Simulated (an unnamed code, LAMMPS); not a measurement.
# A ladder of settings on ionic liquid MMIM+ dicyanamide with Li salt at 350 K (69 atoms), part 2 of 2

One fixed geometry of ionic liquid MMIM+ dicyanamide with Li salt at 350 K (69 atoms) is solved on a ladder of settings. A setting counts as converged where the r.m.s. difference of forces stays under 1 % of the r.m.s. force.

unnamed code; Kohn-Sham DFT, PBE+D4, PAW (set soft_2), plane waves.

The cell: 23 C, 18 N, 27 H and 1 Li. The network of contacts between molecules at the start is that of the classical potential that made the cell. The density was typed from a rule of thumb and may lie off the real one at this temperature. The Brillouin zone is sampled at Γ only, in a cell whose shortest periodic width is 9 Å.

So far. Step 6 (Functional PBE0+D4): Forces differ from the reference by 442 meV/Å r.m.s., 31 % of their size; the pressure by -3.2 GPa and the gap by +2.2 eV. It took 47 s and 19 cycles; the reference's time can't be set against it, since the two runs asked for unlike analyses. Step 7 (Own harder PAW set (870 eV)): Forces differ from the reference by 8.3 meV/Å r.m.s., 0.58 % of their size. It took 15 s and 14 cycles; the reference's time can't be set against it, since the two runs asked for unlike analyses.

## Step 9: The reference in detail (continued)

Electrostatic potential energy in the bc plane at fractional x = 0.955, with atoms of C and N and H and Li within 0.2 Å of it. With pseudopotentials it is smooth inside the atoms' cores, unlike the true potential.

Ten even steps from '_' (-58 eV) to '@' (7 eV), each cell a mean:
```
@@%%++++%%@@@@@@@@@@@@@@@@@@@@@@@@@@@@@@@@@@@@@@@@@@
@@@@@@@@@@@@@@@@@@@@@@@@@@@@@@%%%%@@@@@@@@@@@@@@@@@@
@@@@@@@@@@@@@@@@@@@@@@@@@@@@@@%%%%@@@@@@@@@@@@@@@@@@
@@@@@@@@@@@@@@@@@@@@@@%%%%@@@@@@@@@@@@@@@@@@@@@@@@@@
@@@@@@@@@@@@@@@@@@@@##++**##@@@@@@@@@@@@@@@@@@@@@@@@
@@@@@@@@@@@@@@@@@@%%**--==**%%@@@@@@@@@@@@@@@@@@@@@@
@@@@@@@@@@@@@@@@@@@@##++++##@@@@@@@@@@@@@@@@@@@@@@@@
@@@@@@@@@@@@@@@@@@@@@@%%%%@@@@@@@@@@@@@@@@@@@@@@@@@@
@@@@@@@@@@@@@@@@@@@@@@@@@@@@@@@@@@@@@@@@@@@@@@@@@@@@
@@@@@@@@@@@@@@@@@@@@@@@@@@@@@@@@@@@@@@@@@@@@@@@@@@@@
@@@@@@@@@@@@@@@@@@@@@@@@@@@@@@@@@@@@@@@@@@@@@@@@@@@@
@@@@@@%%%%@@@@@@@@@@@@@@@@@@@@@@@@@@@@@@%%%%%%@@@@@@
@@@@%%====%%@@@@@@@@@@@@@@@@@@@@@@@@@@%%++::==##@@@@
%%##**--==%%@@@@@@@@@@@@@@@@@@@@@@@@%%##::__..**%%%%
##--..--##%%@@@@@@@@@@@@@@@@@@@@@@@@####==..::++++**
==..__..**%%@@@@%%##%%@@@@@@@@@@@@@@%%%%%%****--__..
++--..--**%%%%%%##--**@@@@@@@@@@@@@@@@@@@@%%##--____
####++::::**##++==++%%@@@@@@@@@@@@@@@@@@@@@@%%**==++
%%##==____--++____--%%@@@@@@@@@@@@@@@@@@@@%%##==--++
****==....++++____--%%@@@@@@@@@@@@@@@@@@%%##++____::
--..::++**%%##++++##@@@@@@@@@@@@@@@@@@@@**::==..__--
..____**%%@@@@%%%%@@@@@@@@@@@@@@@@@@@@@@%%++####****
++::==##%%@@@@@@@@@@@@@@@@@@@@@@@@@@@@@@@@@@@@@@%%%%
%%##====%%@@@@@@@@@@@@@@@@@@@@@@@@@@@@@@@@@@@@@@@@@@
```
Columns run along b (9.2 Å; values clipped at the 3rd and 97th percentile), rows up along c (9.2 Å). Atoms in or near the plane, at fractional coordinates: C at (0.30, 0.20), N at (0.15, 0.21), C at (0.05, 0.10), C at (0.92, 0.17), N at (0.94, 0.32), C at (0.82, 0.42), C at (0.09, 0.35), H at (0.36, 0.30), H at (0.11, 0.99), H at (0.82, 0.13), H at (0.14, 0.45), Li at (0.45, 0.76).

Valence density in the bc plane at fractional x = 0.955, with atoms of C and N and H and Li within 0.2 Å of it. It is the smooth field of the valence electrons, not physical close to the nuclei.

Ten steps, logarithmic in the rise over the least value, from '0' (0.0 e/Å³) to '9' (5.8 e/Å³), each cell a mean:
```
24553100000012344321100001
11221000000013455432100000
00000111110013455443210000
00000122211122344433211000
00000122213773222222111100
00000112216995111111111000
00000011114873000000000000
00000011122221000000000000
00000011221111110000000000
00000001121111110000011000
00000001111111110001222210
01233100000011100012455320
13465310000000000124676531
35676310000000000245777643
66776311111000001356777776
77775322343100001245556788
77776434665200000122335788
55788656775210000001124677
55788877764200000000235676
66788767764200000001357777
77776556653100000002477777
77764234442100000001356566
67763112221000000000123334
46764100100001122110001112
```
Columns run along b (9.2 Å), rows up along c (9.2 Å). Atoms in or near the plane, at fractional coordinates: C at (0.30, 0.20), N at (0.15, 0.21), C at (0.05, 0.10), C at (0.92, 0.17), N at (0.94, 0.32), C at (0.82, 0.42), C at (0.09, 0.35), H at (0.36, 0.30), H at (0.11, 0.99), H at (0.82, 0.13), H at (0.14, 0.45), Li at (0.45, 0.76).

Mean intrinsic-atomic-orbital charges: C -0.06, H +0.22, Li +0.73, N -0.29 e. The largest share in the top eV of filled states is N p (98 % of the projected weight), and in the lowest eV of empty states C p (65 % of the projected weight).

## Step 10: Distances and neighbours

Bonds and neighbours are counted at the geometry of the runs.

Density 1.19 g/cm³, 11.34 Å³ an atom.

Pair distribution functions g(r), in bins of 0.2 Å:

```tsv
r (Å)	total	H-H	H-C	H-N	H-Li	C-C	C-N
1.00	1.96	0.00	7.50	0.00	0.00	0.00	0.00
1.20	1.78	0.00	3.92	0.00	0.00	0.00	4.36
1.40	1.85	0.00	0.00	0.00	0.00	1.83	9.50
1.60	0.10	0.30	0.00	0.00	0.00	0.00	0.32
1.80	0.66	4.30	0.00	0.00	0.00	0.00	0.00
2.00	0.44	0.43	0.00	1.68	0.00	0.00	0.00
2.20	1.23	0.70	0.41	2.61	0.00	1.38	0.91
2.40	0.50	0.75	0.44	0.33	0.00	1.85	0.00
2.60	0.76	0.39	0.58	1.13	0.00	1.27	0.00
2.80	0.92	1.21	1.88	0.97	0.00	0.00	0.00
3.00	0.86	1.33	1.16	1.20	0.00	0.00	0.50
3.20	0.98	0.42	1.42	1.25	1.15	0.69	1.00
3.40	1.27	1.10	1.63	1.02	1.97	1.02	1.37
3.60	1.07	0.92	0.89	0.89	0.00	1.27	1.46
3.80	0.97	1.01	0.79	1.15	0.79	0.99	1.19
4.00	1.10	1.23	1.00	1.12	2.19	1.47	0.84
4.20	1.08	0.68	1.27	1.21	0.00	1.39	0.86
4.40	0.98	0.93	1.09	0.86	2.41	0.67	1.04
```

Bonds by pair of elements; cutoffs follow the first minimum of g(r), held within bounds set by covalent radii, and pairs that aren't listed don't count as bonded:

```tsv
pair A-B	cutoff (Å)	bonds	mean length (Å)	spread (Å)	shortest (Å)	B about A	A about B
H-C	1.34	27	1.09	0.03	1.04	1	1.17
C-C	1.77	3	1.37	0.025	1.35	0.261	0.261
C-N	1.79	34	1.36	0.115	1.16	1.48	1.89
C-Li	2.62	1	2.52	0	2.52	0.043	1
N-Li	2.52	4	2.09	0.059	1.99	0.222	4
```

How many atoms have how many bonded neighbours:

```tsv
element	mean	1	2	3	4	5
C	2.96	0	7	10	6	0
H	1	27	0	0	0	0
Li	5	0	0	0	0	1
N	2.11	4	8	6	0	0
```

Rings of the network by King's shortest-path rule, up to 12 atoms, one path for each pair of neighbours; H, halogens, alkali and alkaline-earth atoms are left out, and the last column divides by all other atoms, bonded or not:

```tsv
ring size (atoms)	rings	per network atom
5	3	0.073
```

By these cutoffs 43 % of C atoms have 3, all H atoms have 1, all Li atoms have 5 and 44 % of N atoms have 2 bonded neighbours. All rings counted have 5 atoms.

Local excerpt of 9 atoms (numbers count through the whole input) about Li69, the only Li atom; x, y, z are measured from there.

```tsv
atom	x	y	z	distance (Å)	bonds	intrinsic-atomic-orbital charge (e)	Fx	Fy	Fz (eV/Å)
Li69	0.00	0.00	0.00	0.00	5	0.73	-0.19	0.03	0.04
N64	1.04	-1.62	0.53	1.99	2	-0.41	-0.36	0.11	0.96
N58	-1.35	-1.02	-1.26	2.11	2	-0.44	1.55	-1.34	1.62
N63	-0.81	1.41	1.38	2.13	2	-0.41	-0.03	1.49	-0.78
N53	1.16	0.70	-1.66	2.15	2	-0.42	-0.61	-0.16	-0.93
C52	2.17	0.72	-1.06	2.51	3	0.20	4.06	1.50	4.49
C57	-2.13	-0.31	-1.73	2.76	2	0.23	-4.47	3.43	-4.73
C65	1.57	-2.29	-0.26	2.79	2	0.26	2.55	-3.00	-4.08
C62	-1.11	2.49	0.98	2.90	2	0.22	-1.45	1.79	-1.48
```

The column of bonds counts only the pairs H-C within 1.34 Å, C-C within 1.77 Å, C-N within 1.79 Å, C-Li within 2.62 Å, N-Li within 2.52 Å; other neighbours, such as metal atoms beside each other in a compound, aren't counted, and periodic images can show an atom twice.

## Step 11: Outcome

* free energy per atom: -192.9337 eV/atom
* pressure: -3.045 GPa
* r.m.s. force component: 1.436 eV/Å
* gap (highest filled to lowest empty level): 2.603 eV
* wall time of the 5 DFT runs: 2 min

In words: No finished run tests a higher cutoff or a denser k-mesh on its own, so convergence there is open. Of the numerical variants, cutoff 250 eV (20 %) lies over 1 %. Among the changes of functional, dispersion, potentials or spin set against this reference, functional PBE0+D4 moves the forces most, by 442 meV/Å r.m.s. (31 %). The gap changes by +1.40 eV with HSE06 (besides, the parameters of the dispersion term change with the functional).

Between filled and empty levels lie 2.60 eV (at Γ alone); a semilocal functional tends to put such gaps too low. In a disordered cell it changes from sample to sample and from frame to frame. With the cutoffs above, 43 % of C atoms have 3, all H atoms have 1, all Li atoms have 5 and 44 % of N atoms have 2 bonded neighbours.

Caveats: The force components of 1.4 eV/Å r.m.s. come partly from thermal motion and partly from the difference between the classical potential and DFT, above all in bond lengths inside molecules. The stress is far from hydrostatic: its diagonal is -3.2, -1.4, -4.5 GPa, compression counted positive. The pressure of -3.0 GPa is that of one thermal frame, in which the classical model's bond lengths enter as well as the volume, without the kinetic term and with the strain of bonds inside molecules.

Measured cost of this study's runs, whether or not they are used above (LiH27C23N18, 69 atoms), on shared hosts:

| program | run | level | k-mesh | cutoff | hardware | wall time |
| --- | --- | --- | --- | --- | --- | --- |
| unnamed code | SCF and DOS | PBE+D4 | 1×1×1 | 420 eV | 4 threads of Arm Neoverse V2 | 5.7 s |
| unnamed code | SCF and DOS | HSE06+D4 | 1×1×1 | 420 eV | 4 threads of Arm Neoverse V2 | 48 s |
| unnamed code | SCF and DOS (altered settings) | PBE+D4 | 1×1×1 | 250 eV | 4 threads of Arm Neoverse V2 | 3.6 s |
| unnamed code | SCF and DOS | PBE0+D4 | 1×1×1 | 420 eV | 4 threads of Arm Neoverse V2 | 47 s |
| unnamed code | SCF and DOS | PBE+D4 | 1×1×1 | 870 eV | 4 threads of Arm Neoverse V2 | 15 s |

[Logs are printed without paths, hosts, clocks, repeated set-up lines and the standing remarks that a program may print on its own settings, such as how far it seeks lower states.]

[Hosts, paths, dates, database ids (printed as entryN), source tags and the programs' standing remarks are cut or masked in the printed files.]
